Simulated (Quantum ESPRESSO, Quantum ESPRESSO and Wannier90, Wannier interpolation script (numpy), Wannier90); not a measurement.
**honeycomb sheet of AsBi: spin Hall conductivity from Wannier functions**

Wanted: a Wannier model of honeycomb sheet of AsBi with spin–orbit coupling and its spin Hall conductivity.

Method: PBE, plane waves, spinors with spin–orbit coupling; Wannier interpolation, in Quantum ESPRESSO and Wannier90.

### Step 1. The structure

The cell holds 2 atoms: 1 As and 1 Bi. Its edges and angles: a = 3.938 Å, b = 3.938 Å, c = 14.400 Å, α = 90.0°, β = 90.0°, γ = 120.0°. own sheet built from covalent radii, 13 A of vacuum; start for a relaxation. Vacuum lies along c.

As a file:

```cif
data_structure
_symmetry_space_group_name_H-M 'P 1'
_symmetry_Int_Tables_number 1
_cell_length_a 3.9379
_cell_length_b 3.9379
_cell_length_c 14.4000
_cell_angle_alpha 90.000
_cell_angle_beta 90.000
_cell_angle_gamma 120.000
_cell_volume 193.38
loop_
_atom_site_label
_atom_site_type_symbol
_atom_site_fract_x
_atom_site_fract_y
_atom_site_fract_z
_atom_site_occupancy
As1 As 0.33333 0.66667 0.54861 1
Bi2 Bi 0.66667 0.33333 0.45139 1
```

 

### Step 2. Coarse relaxation

The built sheet is only a guess, so atoms and in-plane cell are relaxed first, cheaply: no spin–orbit coupling and a coarse mesh. The height of the cell is held.

Input file relax.in:

```
&control
  calculation = 'vc-relax', prefix = 'w', outdir = './tmp', pseudo_dir = './pseudo', forc_conv_thr = 2e-03, etot_conv_thr = 1e-5, nstep = 45
/
&system
  ibrav = 0, nat = 2, ntyp = 2
  ecutwfc = 76
  occupations = 'smearing', smearing = 'fd', degauss = 0.003675
/
&electrons
  conv_thr = 1e-09, mixing_beta = 0.4, electron_maxstep = 100
/
&ions
/
&cell
  cell_dofree = '2Dxy', press_conv_thr = 2.0
/
CELL_PARAMETERS angstrom
 3.9378550000 0.0000000000 0.0000000000
 -1.9689270000 3.4102820000 0.0000000000
 0.0000000000 0.0000000000 14.4000000000
ATOMIC_SPECIES
 As 1.0 As.upf
 Bi 1.0 Bi.upf
ATOMIC_POSITIONS crystal
 As 0.3333333300 0.6666666700 0.5486111100
 Bi 0.6666666700 0.3333333300 0.4513888900
K_POINTS automatic
 5 5 1 0 0 0
```

Started as:

```
$ OMP_NUM_THREADS=1 mpirun -n 4 pw.x -nk 4 -in relax.in > relax.out
```

Output:

```text
[excerpt: banner, timings and solver notes left out]
Program PWSCF v.7.5 starts
     bravais-lattice index     =            0
     lattice parameter (alat)  =       7.4415  a.u.
     unit-cell volume          =    1304.9958 (a.u.)^3
     number of atoms/cell      =            2
     number of atomic types    =            2
     number of electrons       =        30.00
     number of Kohn-Sham states=           19
[...]
Called by electrons:
     Called by c_bands:
     Called by *egterg:
     Called by h_psi:
                                        0.00s GPU  (     497 calls)
     General routines
     Parallel routines
=------------------------------------------------------------------------------=
   JOB DONE.
=------------------------------------------------------------------------------=
=------------------------------------------------------------------------------=
   JOB DONE.
=------------------------------------------------------------------------------=
[key lines of the parts left out:]
!    total energy              =    -376.21610033 Ry
the Fermi energy is     0.0619 ev
convergence has been achieved in  12 iterations
```

Wall time 56 s (4 MPI ranks of Arm Neoverse V2, shared host).

Over 5 geometries the lattice constant goes from 3.938 to 3.967 Å and the thickness between the outer atoms from 1.40 to 1.56 Å; the total force ends at 0.035 eV/Å.

### Step 3. Relaxation

A finer mesh and a tighter force limit carry the relaxation on; a new start also renews the basis for the changed cell.

Input file relax.in:

```
&control
  calculation = 'vc-relax', prefix = 'w', outdir = './tmp', pseudo_dir = './pseudo', forc_conv_thr = 4e-04, etot_conv_thr = 1e-5, nstep = 45
/
&system
  ibrav = 0, nat = 2, ntyp = 2
  ecutwfc = 76
  occupations = 'smearing', smearing = 'fd', degauss = 0.003675
/
&electrons
  conv_thr = 1e-09, mixing_beta = 0.4, electron_maxstep = 100
/
&ions
/
&cell
  cell_dofree = '2Dxy', press_conv_thr = 0.5
/
CELL_PARAMETERS angstrom
 3.9668650166 0.0000000000 0.0000000000
 -1.9834325083 3.4354058778 0.0000000000
 0.0000000000 0.0000000000 14.4000000000
ATOMIC_SPECIES
 As 1.0 As.upf
 Bi 1.0 Bi.upf
ATOMIC_POSITIONS crystal
 As 0.3333333333 0.6666666667 0.5543304854
 Bi 0.6666666667 0.3333333333 0.4456695146
K_POINTS automatic
 7 7 1 0 0 0
```

Output:

```text
[excerpt: banner, timings and solver notes left out]
[banner, memory and clock lines left out]
     bravais-lattice index     =            0
     lattice parameter (alat)  =       7.4963  a.u.
     unit-cell volume          =    1324.2945 (a.u.)^3
     number of atoms/cell      =            2
     number of atomic types    =            2
     number of electrons       =        30.00
     number of Kohn-Sham states=           19
[...]
total   stress  (Ry/bohr**3)                   (kbar)     P=       -0.26
   0.00000414  -0.00000000   0.00000000            0.61       -0.00        0.00
  -0.00000000   0.00000414   0.00000000           -0.00        0.61        0.00
   0.00000000   0.00000000  -0.00001366            0.00        0.00       -2.01
     XML data file, charge density, pseudopotentials, collected wavefunctions
                                        0.00s GPU  (     483 calls)
                                        0.00s GPU  (     483 calls)
[key lines of the parts left out:]
!    total energy              =    -376.21931296 Ry
the Fermi energy is    -0.0002 ev
convergence has been achieved in  13 iterations
```

Wall time 57 s (4 MPI ranks); 3.8 min of CPU time.

Over 6 geometries the lattice constant goes from 3.967 to 3.975 Å and the thickness between the outer atoms from 1.56 to 1.56 Å; the total force ends at 0.0042 eV/Å.

### Step 4. SCF on spinors

A spin Hall current needs spin–orbit coupling here, so the states are spinors from the start. The run fixes the density and the energy scale for the windows of the Wannier step.

Input file scf.in:

```
&control
  calculation = 'scf', prefix = 'w', outdir = './tmp', pseudo_dir = './pseudo'
/
&system
  ibrav = 0, nat = 2, ntyp = 2
  ecutwfc = 71
  occupations = 'smearing', smearing = 'fd', degauss = 0.003675
  nbnd = 39
  noncolin = .true., lspinorb = .true.
/
&electrons
  conv_thr = 1e-09, mixing_beta = 0.4, mixing_mode = 'plain', electron_maxstep = 100
/
CELL_PARAMETERS angstrom
 3.97496733 0.00000000 0.00000000
 -1.98748367 3.44242269 0.00000000
 0.00000000 0.00000000 14.40000000
ATOMIC_SPECIES
 As 1.0 As.upf
 Bi 1.0 Bi.upf
ATOMIC_POSITIONS crystal
 As 0.33333333 0.66666667 0.55420528
 Bi 0.66666667 0.33333333 0.44579472
K_POINTS automatic
 6 6 1 0 0 0
```

Started as:

```
$ OMP_NUM_THREADS=1 mpirun -n 4 pw.x -nk 4 -in scf.in > scf.out
```

Output:

```text
[excerpt: banner, timings and solver notes left out]
[banner, memory and clock lines left out]
     bravais-lattice index     =            0
     lattice parameter (alat)  =       7.5116  a.u.
     unit-cell volume          =    1329.7097 (a.u.)^3
     number of atoms/cell      =            2
     number of atomic types    =            2
     number of electrons       =        30.00
     number of Kohn-Sham states=           39
     kinetic-energy cutoff     =      71.0000  Ry
     charge density cutoff     =     284.0000  Ry
     scf convergence threshold =      1.0E-09
     mixing beta               =       0.4000
     number of iterations used =            8  plain     mixing
     Exchange-correlation= PBE
                           (   1   4   3   4   0   0   0)
     Non magnetic calculation with spin-orbit
     celldm(1)=   7.511600  celldm(2)=   0.000000  celldm(3)=   0.000000
     celldm(4)=   0.000000  celldm(5)=   0.000000  celldm(6)=   0.000000
     crystal axes: (cart. coord. in units of alat)
               a(1) = (   1.000000   0.000000   0.000000 )
               a(2) = (  -0.500000   0.866025   0.000000 )
               a(3) = (   0.000000   0.000000   3.622671 )
     reciprocal axes: (cart. coord. in units 2 pi/alat)
               b(1) = (  1.000000  0.577350 -0.000000 )
               b(2) = (  0.000000  1.154701  0.000000 )
               b(3) = (  0.000000 -0.000000  0.276039 )
     PseudoPot. # 1 for As read from file:
     ./pseudo/As.upf
     Pseudo is Norm-conserving + core correction, Zval = 15.0
     Generated using ONCVPSP code by D. R. Hamann
     PseudoPot. # 2 for Bi read from file:
     ./pseudo/Bi.upf
     Pseudo is Norm-conserving + core correction, Zval = 15.0
     Generated using ONCVPSP code by D. R. Hamann
     atomic species   valence    mass     pseudopotential
     As               15.00     1.00000     As( 1.00)
     Bi               15.00     1.00000     Bi( 1.00)
      6 Sym. Ops. (no inversion) found
   Cartesian axes
     site n.     atom                  positions (alat units)
         1        As     tau(   1) = (  -0.0000000   0.5773503   2.0077036  )
         2        Bi     tau(   2) = (   0.5000000   0.2886751   1.6149677  )
     number of k points=     7  Fermi-Dirac smearing, width (Ry)=  0.0037
                       cart. coord. in units 2pi/alat
        k(    1) = (   0.0000000   0.0000000   0.0000000), wk =   0.0277778
        k(    2) = (   0.0000000   0.1924501   0.0000000), wk =   0.1666667
[... cut ...]
   -35.3352 -35.3351 -24.3900 -24.3899 -24.3467 -24.3446 -21.4260 -21.4243
   -21.3794 -21.3791 -21.3600 -21.3575 -12.9245 -12.9056  -8.3165  -8.2888
    -2.8962  -2.3132  -1.6266  -1.2467  -0.8119  -0.8077   1.0096   1.1650
     2.0958   2.7360   3.1798   3.3758   4.0776   4.0911   4.4547
          k = 0.0000 0.3849 0.0000 ( 13432 PWs)   bands (ev):
   -36.0893 -36.0893 -36.0656 -36.0655 -35.3663 -35.3662 -35.3469 -35.3469
   -35.3353 -35.3352 -24.3857 -24.3856 -24.3467 -24.3447 -21.4216 -21.4184
   -21.3836 -21.3823 -21.3528 -21.3512 -12.0839 -12.0529  -8.8778  -8.8582
    -4.0430  -3.5619  -2.2857  -1.8918  -1.3606  -1.2842   0.5524   0.8822
     2.3047   2.8725   3.3238   3.4993   4.8083   4.8645   5.2523
          k = 0.0000-0.5774 0.0000 ( 13444 PWs)   bands (ev):
   -36.0892 -36.0892 -36.0657 -36.0657 -35.3660 -35.3660 -35.3470 -35.3470
   -35.3354 -35.3354 -24.3836 -24.3836 -24.3457 -24.3457 -21.4197 -21.4197
   -21.3830 -21.3830 -21.3481 -21.3481 -11.2748 -11.2748  -9.6593  -9.6593
    -3.9410  -3.9410  -2.4644  -2.4644  -1.7908  -1.7908   1.0418   1.0418
     2.1223   2.1223   3.3739   3.3739   5.0283   5.0283   6.3755
          k = 0.1667 0.2887 0.0000 ( 13418 PWs)   bands (ev):
   -36.0893 -36.0893 -36.0656 -36.0655 -35.3663 -35.3662 -35.3468 -35.3468
   -35.3353 -35.3352 -24.3884 -24.3849 -24.3471 -24.3444 -21.4236 -21.4162
   -21.3846 -21.3811 -21.3555 -21.3532 -12.3477 -12.3175  -8.6431  -8.6074
    -3.7261  -3.0176  -2.7996  -2.1986  -1.2640  -1.0454   1.3122   1.6522
     2.0814   2.5617   3.2531   3.4559   4.6627   4.6802   5.0635
          k = 0.1667 0.4811 0.0000 ( 13469 PWs)   bands (ev):
   -36.0896 -36.0895 -36.0658 -36.0658 -35.3665 -35.3664 -35.3470 -35.3469
   -35.3356 -35.3355 -24.3867 -24.3799 -24.3474 -24.3444 -21.4218 -21.4099
   -21.3894 -21.3814 -21.3503 -21.3492 -11.3627 -11.3302  -9.5242  -9.4887
    -4.1511  -3.6716  -3.1043  -2.7587  -1.9087  -1.7008   1.3311   1.6723
     2.1475   2.5320   3.1010   3.2616   5.4338   5.5517   6.1110
          k = 0.3333 0.5774 0.0000 ( 13488 PWs)   bands (ev):
   -36.0898 -36.0896 -36.0659 -36.0659 -35.3667 -35.3665 -35.3473 -35.3472
   -35.3355 -35.3355 -24.3869 -24.3769 -24.3483 -24.3440 -21.4189 -21.3997
   -21.3975 -21.3831 -21.3498 -21.3492 -10.4719 -10.4604 -10.3555 -10.2717
    -4.5760  -3.9039  -3.1630  -2.3526  -2.3320  -2.2787   0.8853   1.3119
     2.4401   3.0997   3.4587   3.4809   6.3849   6.4758   6.8691
     the Fermi energy is     0.0980 ev
!    total energy              =    -375.85261220 Ry
     estimated scf accuracy    <          1.5E-10 Ry
     smearing contrib. (-TS)   =      -0.00000312 Ry
     internal energy E=F+TS    =    -375.85260909 Ry
     The total energy is F=E-TS. E is the sum of the following terms:
     one-electron contribution =    -802.71542068 Ry
     hartree contribution      =     406.36543168 Ry
     xc contribution           =     -90.48750303 Ry
     ewald contribution        =     110.98488295 Ry
     convergence has been achieved in  10 iterations
     XML data file, charge density, pseudopotentials, collected wavefunctions
                                        0.00s GPU  (     108 calls)
                                        0.00s GPU  (     108 calls)
```

It took 39 s on 4 MPI ranks.

Numbers from this step:

| Item | Value |
| --- | --- |
| Fermi energy | 0.098 eV |

The run, held to time reversal, converged; its Fermi energy lies at 0.10 eV on this program's zero.

### Step 5. Reference path

A path that lies mostly off the mesh serves as the test of the interpolation.

Input file bands.in:

```
&control
  calculation = 'bands', prefix = 'w', outdir = './tmp', pseudo_dir = './pseudo', verbosity = 'low'
/
&system
  ibrav = 0, nat = 2, ntyp = 2
  ecutwfc = 71
  occupations = 'smearing', smearing = 'fd', degauss = 0.003675
  nbnd = 39
  noncolin = .true., lspinorb = .true.
/
&electrons
  conv_thr = 1e-09, mixing_beta = 0.4, mixing_mode = 'plain', electron_maxstep = 100, diago_full_acc = .true.
/
CELL_PARAMETERS angstrom
 3.97496733 0.00000000 0.00000000
 -1.98748367 3.44242269 0.00000000
 0.00000000 0.00000000 14.40000000
ATOMIC_SPECIES
 As 1.0 As.upf
 Bi 1.0 Bi.upf
ATOMIC_POSITIONS crystal
 As 0.33333333 0.66666667 0.55420528
 Bi 0.66666667 0.33333333 0.44579472
K_POINTS crystal_b
4
 0.00000000 0.00000000 0.00000000 10
 0.50000000 0.00000000 0.00000000 10
 0.33333333 0.33333333 0.00000000 10
 0.00000000 0.00000000 0.00000000 10
```

Started as:

```
$ OMP_NUM_THREADS=1 mpirun -n 4 pw.x -nk 4 -in bands.in > bands.out
```

Output:

```text
[excerpt: banner, timings and solver notes left out]
[banner, memory and clock lines left out]
     bravais-lattice index     =            0
     lattice parameter (alat)  =       7.5116  a.u.
     unit-cell volume          =    1329.7097 (a.u.)^3
     number of atoms/cell      =            2
     number of atomic types    =            2
     number of electrons       =        30.00
     number of Kohn-Sham states=           39
     kinetic-energy cutoff     =      71.0000  Ry
     charge density cutoff     =     284.0000  Ry
     Exchange-correlation= PBE
[...]
2.0533   2.1978   3.2290   3.2969   3.7159   3.7312   4.1460
          k = 0.0000 0.0000 0.0000 ( 13459 PWs)   bands (ev):
   -36.0895 -36.0895 -36.0662 -36.0662 -35.3664 -35.3664 -35.3474 -35.3474
   -35.3359 -35.3359 -24.3923 -24.3923 -24.3456 -24.3456 -21.4296 -21.4296
   -21.3760 -21.3760 -21.3617 -21.3617 -13.2196 -13.2196  -8.2315  -8.2315
    -1.7261  -1.7261  -0.6539  -0.6539  -0.2532  -0.2532   0.4732   0.4732
     2.1247   2.1247   3.3368   3.3368   3.6658   3.6658   4.1012
     XML data file, pseudopotentials, collected wavefunctions
                                        0.00s GPU  (     578 calls)
                                        0.00s GPU  (     578 calls)
```

Elapsed: 2.2 min, on 4 MPI ranks.

### Step 6. States on the Wannier mesh

This interface needs every point of a uniform mesh, without symmetry, and many empty states for the outer window.

Input file nscf.in:

```
&control
  calculation = 'nscf', prefix = 'w', outdir = './tmp', pseudo_dir = './pseudo', verbosity = 'low'
/
&system
  ibrav = 0, nat = 2, ntyp = 2
  ecutwfc = 71
  occupations = 'smearing', smearing = 'fd', degauss = 0.003675
  nbnd = 74
  noncolin = .true., lspinorb = .true.
  nosym = .true., noinv = .true.
/
&electrons
  conv_thr = 1e-09, mixing_beta = 0.4, mixing_mode = 'plain', electron_maxstep = 100, diago_full_acc = .true.
/
CELL_PARAMETERS angstrom
 3.97496733 0.00000000 0.00000000
 -1.98748367 3.44242269 0.00000000
 0.00000000 0.00000000 14.40000000
ATOMIC_SPECIES
 As 1.0 As.upf
 Bi 1.0 Bi.upf
ATOMIC_POSITIONS crystal
 As 0.33333333 0.66666667 0.55420528
 Bi 0.66666667 0.33333333 0.44579472
K_POINTS crystal
16
 0.0000000000 0.0000000000 0.0000000000 0.06250000
 0.0000000000 0.2500000000 0.0000000000 0.06250000
 0.0000000000 0.5000000000 0.0000000000 0.06250000
 ... (the rest of the uniform mesh)
```

Started as:

```
$ OMP_NUM_THREADS=1 mpirun -n 4 pw.x -nk 4 -in nscf.in > nscf.out
```

Output:

```text
[excerpt: banner, timings and solver notes left out]
[banner, memory and clock lines left out]
     bravais-lattice index     =            0
     lattice parameter (alat)  =       7.5116  a.u.
     unit-cell volume          =    1329.7097 (a.u.)^3
     number of atoms/cell      =            2
     number of atomic types    =            2
     number of electrons       =        30.00
     number of Kohn-Sham states=           74
     kinetic-energy cutoff     =      71.0000  Ry
     charge density cutoff     =     284.0000  Ry
[...]
6.6404   6.6616   6.9584   7.0218   7.3290   7.3888   8.4682   8.5361
     8.7728   8.8290   9.1080   9.1765   9.2780   9.3426   9.6025   9.6353
     9.8204   9.8312  10.6824  10.9693  11.0319  11.2191  11.6401  11.7291
    12.1277  12.1504  12.4789  12.5551  12.7888  12.7905  12.9776  13.0716
    13.4687  13.5316
     the Fermi energy is     0.1059 ev
     (compare with:     0.0980 eV, computed in scf)
     XML data file, pseudopotentials, collected wavefunctions
                                        0.00s GPU  (     249 calls)
                                        0.00s GPU  (     249 calls)
```

Wall time 2.6 min (4 MPI ranks).

### Step 7. The interface to Wannier90

Overlaps between neighbouring points give spreads and the position operator; the spin matrices serve the spin current.

Input file pw2wan.in:

```
&inputpp
  outdir = './tmp', prefix = 'w', seedname = 'w'
  write_mmn = .true., write_amn = .true., write_spn = .true., spn_formatted = .true.
/
```

Started as:

```
$ OMP_NUM_THREADS=1 mpirun -n 4 pw2wannier90.x -in pw2wan.in > pw2wannier90.out
```

Output:

```text
[excerpt: banner, timings and solver notes left out]
[banner, memory and clock lines left out]
     Reading nscf_save data
     ./tmp/w.save/
     IMPORTANT: XC functional enforced from input :
     Exchange-correlation= PBE
                           (   1   4   3   4   0   0   0)
     Any further DFT definition will be discarded
     Please, verify this is what you really want
     Reading collected, re-writing distributed wavefunctions
      Spin CASE ( non-collinear )
  Wannier mode is: standalone
  -----------------
  *** Reading nnkp
  -----------------
[...]
-0.000005    0.577353    2.007684  1  1  1    1.000000
[... cut ...]
  *** Compute  A projections
  Number of local k points =       16
  AMN calculated
  ---------------
  *** Compute  M
  ---------------
  Number of local k points =       16
  MMN calculated
  ------------------
  *** Compute  Spin
  ------------------
  Number of local k points =       16
  SPIN calculated
  *** Orbital terms are not computed
  *** SHC terms are not computed
  ----------------
  *** Write bands
  ----------------
  *** Plot info is not printed
  *** Parity info is not printed
  ------------
  *** Stop pp
  ------------
     Internal routines:
     Internal routines:
```

Wall time 19 s (4 MPI ranks).

[end of part 1 of 3]

[Logs and program files are shortened in this print: banners, set-up blocks, solver, clock and traceback lines can be left out without a mark of their own.]

[Logs are printed without paths, hosts, clocks, repeated set-up lines and the standing remarks that a program may print on its own settings, such as how far it seeks lower states.]

[Hosts, paths, dates, database ids (printed as entryN), source tags and the programs' standing remarks are cut or masked in the printed files.]

[Where a cell is said to come from a database of computed structures, the database is the Materials Project.]

[Lattice constants of own cells that a recipe calls measured were typed without a cited source.]
